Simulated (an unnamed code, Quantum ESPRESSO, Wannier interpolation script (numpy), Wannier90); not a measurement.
# Do two codes agree on the Hall response of free-standing triangular Re monolayer, spacing 3.069 A?, part 2 of 2

The same cell of free-standing triangular Re monolayer, spacing 3.069 A goes through two programs. Which numbers are robust?

unnamed code, and Quantum ESPRESSO with Wannier90; PBE, plane waves, spinors with spin–orbit coupling; Wannier interpolation.

So far, Hall conductivity along the spin axis (e²/h): step 4 (sums over the zone) -2.60.

## 8. Wannier90

Level of this step: PBE plane-wave DFT on spinors with spin-orbit coupling, PseudoDojo norm-conserving fully relativistic potentials; Wannier functions (Wannier90).

The subspace is chosen for smoothness across the zone with the frozen states kept; with no localisation steps the functions are the projections of the trial orbitals on that subspace.

w.win reads:

```
num_wann = 18
num_bands = 81
exclude_bands = 1-8
dis_win_max = 26.43
dis_froz_max = 1.8
dis_num_iter = 100
dis_conv_tol = 1e-7
dis_mix_ratio = 0.8
num_iter = 0
conv_tol = 1e-6
conv_window = 4
num_print_cycles = 50
guiding_centres = true
spinors = true
spn_formatted = true
write_u_matrices = true
begin projections
f=0.000000,0.000000,0.500000:s;p;d
end projections
begin unit_cell_cart
ang
 3.06900000 0.00000000 0.00000000
 -1.53450000 2.65783200 0.00000000
 0.00000000 0.00000000 14.00000000
end unit_cell_cart
begin atoms_frac
Re 0.00000000 0.00000000 0.50000000
end atoms_frac
mp_grid = 5 5 1
begin kpoints
 0.0000000000 0.0000000000 0.0000000000
 0.0000000000 0.2000000000 0.0000000000
 0.0000000000 0.4000000000 0.0000000000
 ... (the rest of the uniform mesh)
end kpoints
```

The run is started by

```
$ OMP_NUM_THREADS=1 mpirun -n 2 wannier90.x w > wannier90.out
```

The program printed:

```text
[excerpt: banners, tables of k-points and intermediate centres left out]
                                    SYSTEM
                                    ------
                              Lattice Vectors (Ang)
                    a_1     3.069000   0.000000   0.000000
                    a_2    -1.534500   2.657832   0.000000
                    a_3     0.000000   0.000000  14.000000
                   Unit Cell Volume:     114.19641  (Ang^3)
                        Reciprocal-Space Vectors (Ang^-1)
                    b_1     2.047307   1.182013  -0.000000
[...]
 All done: wannier90 exiting
```

This step gave:

```yaml
gauge_invariant_spread: 19.40 Å²
diagonal_spread: 5.68e-4 Å²
off_diagonal_spread: 12.84 Å²
total_spread: 32.23 Å²
```

Interpolated by postw90 (geninterp) along a path through the zone, the model misses the run's bands near the Fermi energy by 22 meV r.m.s. (134 meV at most).

## 9. Interpolation on dense meshes

The same sums are made on Wannier90's model.

A script takes Wannier90's subspace and gauge as they are, with no iterations of its own, and reads the exact spin matrices. Pairs of states closer than 0.02 eV are damped in the spin and orbital sums (the key broadening serves the optics alone). Meshes are rounded to multiples of the Wannier mesh, and the results are averaged over the point group, which imposes its zeros and equalities. The key l_leaves_out drops the listed p shells from the orbital operator. The cell holds 14.0 Å along the normal, vacuum included. Logs give S/cm of that cell; tables and results give the sheet's conductance, and components with a current or field along the normal have no meaning. The axis is that of the majority spin, which the programs print as a positive magnetization.

berry.in reads:

```
seed = w
model = wannier90
reduce_mesh = true
fermi_energy = -1.20083
temperature = 300
threads = 2
electrons = 7
moments = -0.000 0.000 1.298
meshes = 60 60 1  130 130 1  195 195 1
outer_window = -7.09 26.43
frozen_window = -7.09 1.8
l_leaves_out = 2  # p shells of the metals
broadening = 0.05
plane = -0.5 -0.5 -0.0  1 0 0  0 1 0
plane_points = 61
node_window = 0.2
node_mesh = 14
```

The run is started by

```
$ python berry.py berry.in
```

The program printed:

```text
Wannier interpolation of Berry-phase quantities

 bands 81, functions 18, k-points 25 (5 5 1), neighbours 8
 states in the outer window: 76 to 79; frozen: 10 to 14
 subspace: Omega_I = 19.3965 A^2 [...]; least singular value of the projections 1.10e-01; [...]; share on the trial orbitals 0.9842
 total spread 32.2337 A^2
   n      centre (A)                     spread (A^2)
   1    0.0000    0.0000    7.0000     2.2271
   2    0.0000    0.0000    7.0000     2.2543
   3    0.0000    0.0000    7.0000     3.1656
   4    0.0000    0.0000    7.0000     2.6454
   5    0.0000    0.0000    7.0000     2.6471
   6    0.0000    0.0000    7.0000     2.6892
[...]
sums are averaged over 24 operations of the point group (12 with time reversal)
 Fermi level of the model for 7 electrons at 300 K: -1.1935 eV (+7 meV from the typed one)
 model ready after 1 s

 anomalous Hall conductivity at the Fermi level (S/cm)
   mesh            T = 0: yz          zx          xy    |  T: yz          zx          xy       seconds   points summed
   60   60    1          0.0         0.0      -743.5  |         0.0         0.0      -705.9       0.9      3600
  130  130    1          0.0         0.0      -742.9  |         0.0         0.0      -704.1       0.5      1750
  195  195    1          0.0         0.0      -739.2  |         0.0         0.0      -703.6       0.9      3675
 mesh 60 60 1: spin Hall z:xy x:yz y:zx     150.5      29.1      71.9; orbital    1101.1    -307.3     112.6; Nernst   0.000   0.000  -1.408
 mesh 130 130 1: spin Hall z:xy x:yz y:zx     151.1      29.0      72.0; orbital    1101.6    -307.2     112.7; Nernst   0.000   0.000  -1.424
 mesh 195 195 1: spin Hall z:xy x:yz y:zx     151.1      29.0      72.0; orbital    1101.6    -307.1     112.8; Nernst   0.000   0.000  -1.423
 largest part removed by the averaging on the shifted mesh 60 60 1 (noise of model and mesh): ahc 0, shc 0, ohc 0

 at the Fermi level, T = 300 K: states below 7.000, density of states 1.596 /eV a cell
 anomalous Nernst conductivity yz zx xy (A/(m K)):     0.000     0.000    -1.423
 plasma energies xx yy zz (eV):    3.556    3.556    0.000
 spin moment of the model (muB):    0.000    0.000    1.546
 orbital moment about the atoms (muB):   0.0000   0.0000   0.1746
 spin Hall conductivity ((hbar/e) S/cm); rows current, columns field
   x         0.0        0.0        0.0
             0.0        0.0       29.0
             0.0      -72.0        0.0
   y         0.0        0.0      -29.0
             0.0        0.0        0.0
            72.0        0.0        0.0
   z         0.0      151.1        0.0
          -151.1        0.0        0.0
             0.0        0.0        0.0
 orbital (atom-centred) Hall conductivity ((hbar/e) S/cm); rows current, columns field
   x         0.0        0.0        0.0
             0.0        0.0     -307.1
             0.0     -112.8        0.0
   y         0.0        0.0      307.1
             0.0        0.0        0.0
           112.8        0.0        0.0
   z         0.0     1101.6        0.0
         -1101.6        0.0        0.0
             0.0        0.0        0.0
[...]
curvature map on 61 x 61 points: largest |Omega| x y z (A^2)        0.0        0.0      112.3

 touching points of neighbouring bands within 0.2 eV: 12 found (0 s; the search isn't exhaustive)
    k (fractional)              lower band  E-EF (eV)  Chern number
   0.2246  -0.0544   0.0000        8       0.154 line or unresolved
  -0.0544   0.2246   0.0000        8       0.154 line or unresolved
  -0.2105   0.0924   0.0000        8       0.099 line or unresolved
   0.0924  -0.2105   0.0000        8       0.099 line or unresolved
  -0.1198  -0.0889   0.0000        8       0.099 line or unresolved
  -0.0888  -0.1198   0.0000        8       0.099 line or unresolved
   0.3651  -0.4747   0.0000        6      -0.100 line or unresolved
  -0.4747   0.3651   0.0000        6      -0.100 line or unresolved
   0.4194  -0.0420   0.0000        6       0.114 line or unresolved
  -0.0419   0.4194   0.0000        6       0.114 line or unresolved
   0.1668   0.0575   0.0000        8       0.149 line or unresolved
   0.0575   0.1668   0.0000        8       0.149 line or unresolved

 done after 4 s
```

Elapsed: 4.2 s, on 2 threads; peak memory 0.16 GiB.

The model follows the run's bands within 1.5 eV of the Fermi energy to 22 meV r.m.s. and 134 meV at worst, inside the 50 and 400 meV that were set as limits.

On the meshes from coarse to fine the Hall conductance at 300 K reads -2.551, -2.544 and -2.543 e²/h. The last step changes it by under 1 %, so at the Fermi energy the sum has settled for this model.

On the meshes from coarse to fine the spin Hall component z:xy at 300 K reads 0.544, 0.546 and 0.546 (hbar/e) e²/h. The last step changes it by under 1 %, so at the Fermi energy the sum has settled for this model.

## 10. Side by side

Potentials: norm-conserving in the unnamed code, norm-conserving in Quantum ESPRESSO (the same PseudoDojo files). Cutoffs 780 and 829.9 eV, self-consistent meshes 8×8×1 and 8×8×1, smearing 0.05 and 0.05 eV.

```csv
quantity,unnamed code,Quantum ESPRESSO
"Hall conductivity, xy (e²/h)",-2.604,-2.543
"Nernst conductivity, xy (nA/K)",-1.555,-1.992
spin Hall conductivity ((hbar/e) e²/h),0.51,0.546
"miss along the path near the Fermi energy, r.m.s. (eV)",0.02945,0.0216
```

The runs together. Anomalous Hall conductivity against shift of the Fermi energy, zero at the neutral filling:

| shift of the Fermi energy (eV) | unnamed code (e²/h) | Quantum ESPRESSO (e²/h) |
| --- | --- | --- |
| -1.50 | -0.968 | -0.725 |
| -1.40 | 0.363 | 0.46 |
| -1.35 | 1.39 | 1.51 |
| -1.25 | 3.74 | 3.69 |
| -1.20 | 4.46 | 4.05 |
| -1.10 | 4.13 | 3.73 |
| -1.00 | 3.23 | 2.96 |
| -0.95 | 2.16 | 2.15 |
| -0.85 | -0.132 | 0.491 |
| -0.75 | -0.751 | -0.772 |
| -0.70 | -0.993 | -0.962 |
| -0.60 | -0.764 | -0.659 |
| -0.55 | -0.531 | -0.455 |
| -0.45 | -0.459 | -0.413 |
| -0.35 | -0.852 | -0.767 |
| -0.30 | -1.12 | -1.05 |
| -0.20 | -1.36 | -1.41 |
| -0.10 | -2.02 | -2.15 |
| -0.05 | -2.61 | -2.64 |
| 0.00 | -2.60 | -2.54 |
| 0.05 | -2.07 | -1.92 |
| 0.10 | -0.747 | -0.36 |
| 0.20 | 2.17 | 2.03 |
| 0.30 | 0.534 | -0.194 |
| 0.35 | -0.311 | -0.683 |
| 0.45 | -0.928 | -0.971 |
| 0.55 | -0.97 | -0.935 |
| 0.60 | -0.89 | -0.806 |
| 0.70 | -0.308 | -0.052 |
| 0.75 | 0.363 | 0.509 |
| 0.85 | 0.778 | 0.294 |
| 0.95 | -0.954 | -1.09 |
| 1.00 | -1.52 | -1.52 |
| 1.10 | -2.71 | -2.68 |
| 1.20 | -4.43 | -4.37 |
| 1.25 | -4.43 | -4.40 |
| 1.35 | -4.30 | -4.10 |
| 1.40 | -3.44 | -2.87 |
| 1.50 | -1.53 | -1.27 |

## 11. A check by hand

The log gives -703.6 S/cm for a cell 14.00 Å high. A sheet's conductance is that value times the height: -703.6 S/cm × 14.00×10⁻⁸ cm = -9.850×10⁻⁵ S. One quantum is e²/h = 3.874×10⁻⁵ S, so the sheet carries -2.543 e²/h, whatever the vacuum.

## 12. Outcome

```json
{"Hall conductivity, xy, the unnamed code": "-2.604 e²/h", "Hall conductivity, xy, Quantum ESPRESSO": "-2.543 e²/h", "spin Hall conductivity, the unnamed code": "0.51 (hbar/e) e²/h", "spin Hall conductivity, Quantum ESPRESSO": "0.546 (hbar/e) e²/h"}
```

**Reading.** The Hall conductivities, -2.60 and -2.54, differ by 2.3 % of the larger. The spin Hall conductivities, 0.51 and 0.546, differ by 6.6 % of the larger. A shift of the Fermi energy by ±0.1 eV moves the largest component of the unnamed-code model between -2.61 and -0.747 e²/h, so doping, disorder or another functional can change it much. Leaving out the off-diagonal position elements (the tight-binding limit) moves the Hall vector by 0.34 %. Over the scan the two curves (xy) lie furthest apart at a shift of 0.25 eV (1.69 against 0.872), which is 18 % of the larger curve's peak. Both models are summed by one script on like meshes, so this tests the states and the Wannier functions, not the sum. The spin operators differ too: projected for the unnamed code, exact for Quantum ESPRESSO. The self-consistent runs give net moments of 1.64 and 1.65 μB a cell. In the results only the spin Hall component with the spin along the moments is given; where spin–orbit splittings are small, it also hangs on the damping of close pairs (0.02 eV here). Only the intrinsic part is computed; wherever there are carriers, scattering adds side-jump and skew parts of either sign. The typed magnetic state was kept; it was not shown to be the lowest, and a real sample may order otherwise. The atoms were not relaxed.

[Logs and program files are shortened in this print: banners, set-up blocks, solver, clock and traceback lines can be left out without a mark of their own.]

[Logs are printed without paths, hosts, clocks, repeated set-up lines and the standing remarks that a program may print on its own settings, such as how far it seeks lower states.]

[Hosts, paths, dates, database ids (printed as entryN), source tags and the programs' standing remarks are cut or masked in the printed files.]

[Where a cell is said to come from a database of computed structures, the database is the Materials Project.]

[Lattice constants of own cells that a recipe calls measured were typed without a cited source.]

[This study's Quantum ESPRESSO runs used version 7.5.]
